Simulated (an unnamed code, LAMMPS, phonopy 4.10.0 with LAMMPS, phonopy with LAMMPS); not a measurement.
# KNaF2 (R-3m): what fitted potentials make of the phonons, part 3 of 5

Wanted: phonons and thermal properties of KNaF2 (R-3m) from fitted potentials, beside DFT.

unnamed code; DFT LDA, scalar-relativistic, plane waves, PAW (first level; the others are named where they enter).

So far, highest frequency (cm⁻¹): step 6 (linear response in the unnamed code) 367.

The structure was built from a prototype and need not be the compound's stable phase.

## (9) Force constants by phonopy, LAMMPS embedded-ion method (alkali halides) (own cell)

Level of this step: embedded-ion method (alkali halides) interatomic potential (phonopy 4.10.0 with LAMMPS).

Forces over shifts give the constants, symmetry fills in the rest, and the drift of the forces is removed so that the acoustic modes vanish at Γ. Only wavevectors that fit the supercell are exact.

phonons.py reads:

```python
import numpy as np
import phonopy

ph = phonopy.load('phonopy_disp.yaml', produce_fc=False, is_nac=False)
f = np.load('forces.npy')
ph.forces = f - f.mean(axis=1, keepdims=True)
ph.produce_force_constants()
ph.symmetrize_force_constants()
ph.run_mesh([3, 3, 3], is_gamma_center=True)
for q, w, x in zip(ph.mesh.qpoints, ph.mesh.weights, ph.mesh.frequencies):
    print('q', np.round(q, 4), 'weight', w, 'THz', np.round(x, 3))
ph.run_mesh([15, 15, 15], is_gamma_center=True)
ph.run_thermal_properties(temperatures=[100, 300], cutoff_frequency=0.05)
for t, F, S, C in zip(*ph.thermal_properties.thermal_properties):
    print(f'T {t:.0f} K  F {F:.3f} kJ/mol  S {S:.3f} J/K/mol  Cv {C:.3f} J/K/mol')
```

Started as:

```console
$ python phonons.py
```

Log:

```text
q [0. 0. 0.] weight 1 THz [-0.     0.     0.     9.423  9.423 11.777 11.777 13.632 14.233 14.37
 14.37  16.367]
q [0.3333 0.     0.    ] weight 6 THz [ 5.505  6.622  9.044  9.416 10.707 12.326 12.572 12.633 13.346 14.701
 16.149 16.859]
q [0.3333 0.3333 0.    ] weight 6 THz [ 5.66   6.545  8.27   9.119 10.97  11.522 12.226 12.593 13.776 15.047
 16.248 17.201]
q [-0.3333  0.3333  0.    ] weight 6 THz [ 6.357  9.343  9.367 11.076 11.167 11.318 12.37  12.752 13.559 15.917
 16.638 16.843]
q [0.3333 0.3333 0.3333] weight 2 THz [ 4.044  4.044  5.208  7.815  7.815 11.487 12.243 12.243 13.754 14.369
 14.369 16.885]
q [0.6667 0.3333 0.3333] weight 6 THz [ 4.381  6.277  7.91   9.168 11.504 11.86  12.925 13.291 13.561 15.218
 15.666 16.634]
T 100 K  F 27.560 kJ/mol  S 7.140 J/K/mol  Cv 18.343 J/K/mol
T 300 K  F 21.152 kJ/mol  S 58.337 J/K/mol  Cv 74.675 J/K/mol
```

Numbers from this step:

```
mean frequency                                                     : 386.6 cm⁻¹
Debye temperature (second moment)                                  : 752 K
logarithmic mean frequency                                         : 363.4 cm⁻¹
highest optical zone-centre mode (no LO-TO term)                   : 545.9 cm⁻¹
lowest optical zone-centre mode                                    : 314.3 cm⁻¹
lowest mode on the q mesh (acoustic ones at the zone centre apart) : 134.9 cm⁻¹
zero-point energy per atom                                         : 71.9 meV
heat capacity at 300 K                                             : 18.67 J/(mol atoms K)
vibrational entropy at 300 K                                       : 14.59 J/(mol atoms K)
```

No LO-TO term; unit eigenvectors of the mass-weighted matrix. The modes at Γ (shares of kinetic energy by element, %):

```
mode  frequency (cm⁻¹)  Na %  K %  F %
   1               0.0    23   39   38
   2               0.0    23   39   38
   3               0.0    23   39   38
   4             314.3    72   26    2
   5             314.3    72   26    2
   6             392.8     0    0  100
   7             392.8     0    0  100
   8             454.7    55    1   44
   9             474.8     0    0  100
  10             479.3     5   35   60
  11             479.3     5   35   60
  12             545.9    22   60   18
```

Displacements in mode 4 (314.3 cm⁻¹), the largest set to 1:
```
Na1  0.41  1.00  0.00
K2  -0.19 -0.46  0.00
F3  -0.05 -0.13  0.00
F4  -0.05 -0.13  0.00
```

Displacements in mode 6 (392.8 cm⁻¹), the largest set to 1:
```
Na1  0.00  0.00  0.00
K2   0.00  0.00  0.00
F3  -1.00 -0.88  0.00
F4   1.00  0.88  0.00
```

Frequencies (cm⁻¹) at each irreducible wavevector; negative means imaginary. Frequencies by wavevector:

```
       q (fractions)  star  mode 1  mode 2  mode 3  mode 4  mode 10  mode 11  mode 12
               0 0 0     1       0       0       0   314.3    479.4    479.4    545.9
          0.3333 0 0     6   183.6   220.9   301.7   314.1    490.4    538.7    562.4
     0.3333 0.3333 0     6   188.8   218.3   275.9   304.2    501.9      542    573.8
    -0.3333 0.3333 0     6   212.1   311.6   312.5   369.5      531      555    561.8
0.3333 0.3333 0.3333     2   134.9   134.9   173.7   260.7    479.3    479.3    563.2
0.6667 0.3333 0.3333     6   146.1   209.4   263.9   305.8    507.6    522.6    554.8
```

Phonopy, no LO-TO term. Phonon branches along the path, in cm⁻¹:

```
     point  branch 1  branch 2  branch 3  branch 4  branch 9  branch 10  branch 11  branch 12
         Γ         0         0         0       314       475        479        479        546
   halfway       103       103       131       281       457        479        479        560
         T       177       177       228       228       460        479        479        565
   halfway       137       225       232       272       450        509        531        534
        H2       200       298       328       358       455        528        551        566
jump to H0       200       298       328       358       455        528        551        566
   halfway       252       270       308       349       451        533        533        569
         L       225       275       291       328       453        495        533        577
   halfway       144       171       280       307       448        486        535        549
         Γ         0         0         0       314       475        479        479        546
   halfway       178       216       307       314       442        501        544        556
        S0       206       309       317       366       454        530        551        566
jump to S2       206       309       317       366       454        530        551        566
   halfway       172       275       318       327       460        528        530        588
         F       163       242       306       326       463        517        535        596
   halfway       166       174       278       285       457        488        540        554
         Γ         0         0         0       314       475        479        479        546
```

The phonon density of states has structure finer than the step of the table below, so its rows give means over 20 cm⁻¹, whole bins alone (the curve runs from -10 to 623 cm⁻¹). Peaks (cm⁻¹: height): F 324.7: 0.0103, 388.4: 0.0346, 444.2: 0.0423, 531.8: 0.0253; K 237.0: 0.00956, 531.8: 0.0224, 567.7: 0.0155; Na 308.7: 0.0192, 392.4: 0.0216, 440.2: 0.0201, 539.8: 0.00336.

Phonopy on the run's constants, 19x19x19 mesh, Gaussian sigma 4.5 cm-1. Table of phonon density of states by wavenumber; means over each step; values in 1/cm⁻¹/cell:

```
wavenumber (cm⁻¹)        F        K       Na
                0   8.0e-6   8.0e-6   4.0e-6
               20   3.2e-5   3.2e-5   2.2e-5
               40   1.6e-4   1.6e-4   9.3e-5
               60   4.0e-4   4.1e-4   2.4e-4
               80   6.6e-4   6.7e-4   3.9e-4
              100  0.00107  0.00109   6.2e-4
              120  0.00178  0.00183  0.00100
              140  0.00368  0.00396  0.00190
              160  0.00432  0.00499  0.00190
              180  0.00480  0.00583  0.00179
              200  0.00551  0.00670  0.00179
              220  0.00686  0.00818  0.00182
              240  0.00794  0.00903  0.00240
              260  0.00719  0.00685  0.00363
              280  0.00755  0.00536  0.00735
              300  0.00924  0.00632   0.0169
              320  0.00955  0.00697   0.0149
              340  0.00573  0.00262  0.00807
              360  0.00431   7.1e-4  0.00596
              380   0.0268  0.00172   0.0173
              400   0.0293  0.00192   0.0181
              420   0.0319  0.00168   0.0116
              440   0.0388  0.00128   0.0175
              460   0.0209   4.2e-4  0.00720
              480  0.00577  0.00359   3.1e-4
              500   0.0120  0.00865   9.2e-4
              520   0.0178   0.0153  0.00182
              540   0.0204   0.0192  0.00301
              560  0.00946   0.0130   8.3e-4
              580  0.00541   0.0102   5.0e-4
              600   6.2e-4  0.00127   8.7e-5
```

Harmonic thermodynamic functions per atom, summed by phonopy over a mesh off the zone centre; melting is ignored. Thermodynamic functions:

```
T (K)  F_vib (meV/atom)  S (J/mol-atom/K)  C_V (J/mol-atom/K)
    0              71.9                 0                   0
   50             71.87             0.244               0.767
  100             71.41              1.79               4.588
  200             66.54             7.967               13.73
  300             54.79             14.59               18.67
  400             36.61             20.33               21.07
  500             12.95             25.18               22.35
  600            -15.35             29.33                23.1
  700            -47.66             32.93               23.57
  800            -83.46              36.1               23.88
  900            -122.4             38.92                24.1
 1000            -164.1             41.47               24.25
```

The highest optical mode at Γ goes from 303 cm⁻¹ in the first level to 546 cm⁻¹, in a cell 10.0 % larger.

## (10) Side by side: unnamed-code LDA and LAMMPS embedded-ion method (alkali halides) (own cell)

Modes are matched by rank at each shared wavevector, so modes of unlike symmetry can be paired where their order differs.

Numbers from this step:

* root-mean-square difference: 211.4 cm⁻¹
* largest difference: 246.0 cm⁻¹

Mode numbers are those of the first run; the acoustic modes at Γ are left out. Frequencies side by side, by row:

```
q (reciprocal lattice)  mode  unnamed LDA (cm⁻¹)  LAMMPS embedded-ion method (alkali halides) (own cell) (cm⁻¹)
                 0 0 0     4              152.3                                                          314.3
                 0 0 0     5              152.3                                                          314.3
                 0 0 0     6              200.4                                                          392.8
                 0 0 0     7              200.4                                                          392.8
                 0 0 0     8              228.7                                                          454.7
                 0 0 0     9              228.7                                                          474.8
                 0 0 0    10              238.2                                                          479.4
                 0 0 0    11              263.8                                                          479.4
                 0 0 0    12              302.5                                                          545.9
```

Differences on the mesh leave out the acoustic modes at Γ and count each listed wavevector once.

The two meshes share Γ alone, where the optical modes differ by 246.0 cm⁻¹ at most.

## (11) Thermal expansion, LAMMPS embedded-ion method (alkali halides) (own cell)

Phonon frequencies change with the volume, most of them softening as the cell grows, which shifts the minimum of the free energy with temperature; eight volumes from 97 to 107.5 % of the relaxed one are tried.

qha.py reads:

```python
import os
import numpy as np
from ase.io import read, write
from ase.calculators.lammpslib import LAMMPSlib
import json
from ase import Atoms
from ase.constraints import FixSymmetry
from ase.filters import FrechetCellFilter
from ase.optimize import BFGS
from phonopy import Phonopy, PhonopyQHA
from phonopy.structure.atoms import PhonopyAtoms

def calculator(label):
    return LAMMPSlib(lmpcmds=['pair_style eim', 'pair_coeff * * Na K F ffield.eim Na K F'],
                     atom_types={'Na': 1, 'K': 2, 'F': 3}, lammps_header=['units metal', 'atom_style charge', 'atom_modify map array sort 0 0'], log_file=label + '.lammps', keep_alive=True)

def forces_on(cells, stem):
    out = []
    for i, c in enumerate(cells):
        if c is None:
            out.append(np.zeros((natoms, 3)))
            continue
        atoms = Atoms(c.symbols, cell=c.cell, scaled_positions=c.scaled_positions, pbc=True)
        atoms.calc = calculator(stem)
        f = atoms.get_forces()
        out.append(f - f.mean(axis=0))
    return np.array(out)

S = [3, 3, 3]
start = read('POSCAR')
n, natoms = len(start), len(start) * 27
temperatures = np.arange(0, 1011, 10.0)
volumes, energies, F, entropy, cv, top = [], [], [], [], [], []
for x in [0.97, 0.985, 1.0, 1.015, 1.03, 1.045, 1.06, 1.075]:
    atoms = start.repeat(S)
    atoms.set_cell(atoms.cell * x ** (1 / 3), scale_atoms=True)
    atoms.calc = calculator('static')
    atoms.set_constraint(FixSymmetry(atoms, symprec=1e-3))
    BFGS(FrechetCellFilter(atoms, constant_volume=True), logfile=None).run(fmax=0.002, steps=60)
    energy = atoms.get_potential_energy()
    cell = atoms.cell[:] / np.array(S)[:, None]
    unit = PhonopyAtoms(symbols=start.get_chemical_symbols(), cell=cell, positions=atoms.positions[:n])
    ph = Phonopy(unit, supercell_matrix=S, primitive_matrix='P', symprec=1e-4)
    ph.generate_displacements(distance=0.02)
    ph.forces = forces_on(ph.supercells_with_displacements, 'disp')
    ph.produce_force_constants()
    ph.symmetrize_force_constants()
    ph.run_mesh([14, 14, 14])
    low, high = ph.mesh.frequencies.min(), ph.mesh.frequencies.max()
    print(f'V/V0 {x:.3f}  E {energy / 27:.6f} eV  lowest {low:.3f} THz  highest {high:.3f} THz', flush=True)
    if low < -0.05:
        continue
    ph.run_thermal_properties(temperatures=temperatures)
    d = ph.get_thermal_properties_dict()
    volumes.append(atoms.get_volume() / 27)
    energies.append(energy / 27)
    F.append(d['free_energy'])
    entropy.append(d['entropy'])
    cv.append(d['heat_capacity'])
    top.append(high)
if len(volumes) < 5:
    raise RuntimeError('too few stable volumes for a fit')
qha = PhonopyQHA(volumes=volumes, electronic_energies=energies, temperatures=temperatures, free_energy=np.array(F).T,
                 cv=np.array(cv).T, entropy=np.array(entropy).T, eos='vinet', t_max=1000)
print('static bulk modulus', round(qha.bulk_modulus * 160.2177, 2), 'GPa')
rows = list(zip(temperatures, qha.volume_temperature, qha.thermal_expansion, qha.bulk_modulus_temperature, qha.heat_capacity_P_numerical, qha.gruneisen_temperature))
for t, v, a, b, cp, g in rows[::10]:
    print(f'T {t:5.0f} K  V {v:9.4f} A^3  alpha_V {a * 1e6:8.3f} 1e-6/K  B {b:8.2f} GPa  Cp {cp:8.3f} J/K/mol  gamma {g:7.3f}')
json.dump(dict(rows=np.array(rows).tolist(), volumes=volumes, energies=energies, top=top, b0=qha.bulk_modulus * 160.2177), open('qha.json', 'w'))
```

POSCAR reads:

```
Na K  F 
 1.0000000000000000
     1.7907726207839687    1.0339030713337041    5.6010989969235085
    -1.7907726207839709    1.0339030713337052    5.6010989969235085
     0.0000000000000000   -2.0678060926674067    5.6010990061529746
 Na  K   F  
   1   1   2
Direct
  0.0000000000000000 -0.0000000000000000 -0.0000000000000000
  0.5000000000000001  0.5000000000000001  0.5000000000000000
  0.2624615000000000  0.2624615000000001  0.2624615000000000
  0.7375385000000002  0.7375385000000000  0.7375385000000000
```

Started as:

```console
$ python qha.py
```

Log:

```text
V/V0 0.970  E -14.944826 eV  lowest 0.492 THz  highest 18.868 THz
V/V0 0.985  E -14.965727 eV  lowest 0.471 THz  highest 18.352 THz
V/V0 1.000  E -14.972385 eV  lowest 0.452 THz  highest 17.867 THz
V/V0 1.015  E -14.966182 eV  lowest 0.411 THz  highest 17.364 THz
V/V0 1.030  E -14.949170 eV  lowest 0.418 THz  highest 16.985 THz
V/V0 1.045  E -14.921707 eV  lowest 0.399 THz  highest 16.569 THz
V/V0 1.060  E -14.884458 eV  lowest 0.382 THz  highest 16.143 THz
V/V0 1.075  E -14.838493 eV  lowest 0.362 THz  highest 15.761 THz
static bulk modulus 143.58 GPa
T     0 K  V   62.8974 A^3  alpha_V    0.000 1e-6/K  B   142.84 GPa  Cp    0.000 J/K/mol  gamma   0.000
T   100 K  V   62.9067 A^3  alpha_V    5.805 1e-6/K  B   142.69 GPa  Cp   19.380 J/K/mol  gamma   1.612
T   200 K  V   62.9892 A^3  alpha_V   19.657 1e-6/K  B   141.29 GPa  Cp   56.904 J/K/mol  gamma   1.862
T   300 K  V   63.1407 A^3  alpha_V   27.504 1e-6/K  B   138.95 GPa  Cp   77.182 J/K/mol  gamma   1.911
T   400 K  V   63.3293 A^3  alpha_V   31.750 1e-6/K  B   135.91 GPa  Cp   87.422 J/K/mol  gamma   1.928
T   500 K  V   63.5401 A^3  alpha_V   34.593 1e-6/K  B   132.22 GPa  Cp   93.294 J/K/mol  gamma   1.938
T   600 K  V   63.7680 A^3  alpha_V   36.986 1e-6/K  B   127.85 GPa  Cp   97.128 J/K/mol  gamma   1.950
T   700 K  V   64.0119 A^3  alpha_V   39.382 1e-6/K  B   122.80 GPa  Cp  100.015 J/K/mol  gamma   1.965
T   800 K  V   64.2728 A^3  alpha_V   42.041 1e-6/K  B   117.08 GPa  Cp  102.474 J/K/mol  gamma   1.983
T   900 K  V   64.5534 A^3  alpha_V   45.185 1e-6/K  B   110.68 GPa  Cp  104.702 J/K/mol  gamma   2.007
T  1000 K  V   64.8578 A^3  alpha_V   49.016 1e-6/K  B   103.61 GPa  Cp  107.257 J/K/mol  gamma   2.035
```

Numbers from this step:

```yaml
volume_expansion_coefficient_at_300_k: 27.5 1e-6/K
thermodynamic_grueneisen_parameter_at_300_k: 1.911
bulk_modulus_at_300_k: 138.9 GPa
static_bulk_modulus: 143.6 GPa
```

Volumes computed:

```
volume (Å³/atom)  static energy less the lowest (meV/atom)  highest mode on the 14³ mesh (cm⁻¹)
           15.09                                      6.89                                629.4
           15.32                                      1.66                                612.1
           15.56                                         0                                  596
           15.79                                      1.55                                579.2
           16.02                                       5.8                                566.5
           16.26                                     12.67                                552.7
           16.49                                     21.98                                538.5
           16.72                                     33.47                                525.7
```

Quasi-harmonic results:

```
T (K)  volume (Å³/atom)  alpha_V (1e-6/K)  B (GPa)  C_P (J/mol-atom/K)  Grueneisen parameter
    0             15.72                 0    142.8                   0                     –
  100             15.73               5.8    142.7               4.845                 1.612
  200             15.75             19.66    141.3               14.23                 1.862
  300             15.79              27.5    138.9                19.3                 1.911
  400             15.83             31.75    135.9               21.86                 1.928
  500             15.88             34.59    132.2               23.32                 1.938
  600             15.94             36.99    127.8               24.28                  1.95
  700                16             39.38    122.8                  25                 1.965
  800             16.07             42.04    117.1               25.62                 1.983
  900             16.14             45.18    110.7               26.18                 2.007
 1000             16.21             49.02    103.6               26.81                 2.035
```

Quasi-harmonic, Vinet fit. The volume expansion coefficient by temperature:

```
temperature (K)  volume expansion coefficient (1e-6/K)
              0                                      0
             50                                  0.711
            100                                   5.80
            150                                   13.3
            200                                   19.7
            250                                   24.2
            300                                   27.5
            350                                   29.9
            400                                   31.8
            450                                   33.3
            500                                   34.6
            550                                   35.8
            600                                   37.0
            650                                   38.2
            700                                   39.4
            750                                   40.7
            800                                   42.0
            850                                   43.5
            900                                   45.2
            950                                   47.0
           1000                                   49.0
```

At 300 K the volume expansion is 27.5 × 10⁻⁶ K⁻¹, with a Grüneisen parameter of 1.9; zero-point motion and heat have moved the bulk modulus from 143.6 to 138.9 GPa. This potential is several times too stiff, which these numbers inherit.

(Continued in part 4 of 5.)

[Host names and launcher messages were left out of these logs when they were recorded.]

[Logs are printed without paths, hosts, clocks, repeated set-up lines and the standing remarks that a program may print on its own settings, such as how far it seeks lower states.]

[Hosts, paths, dates, database ids (printed as entryN), source tags and the programs' standing remarks are cut or masked in the printed files.]
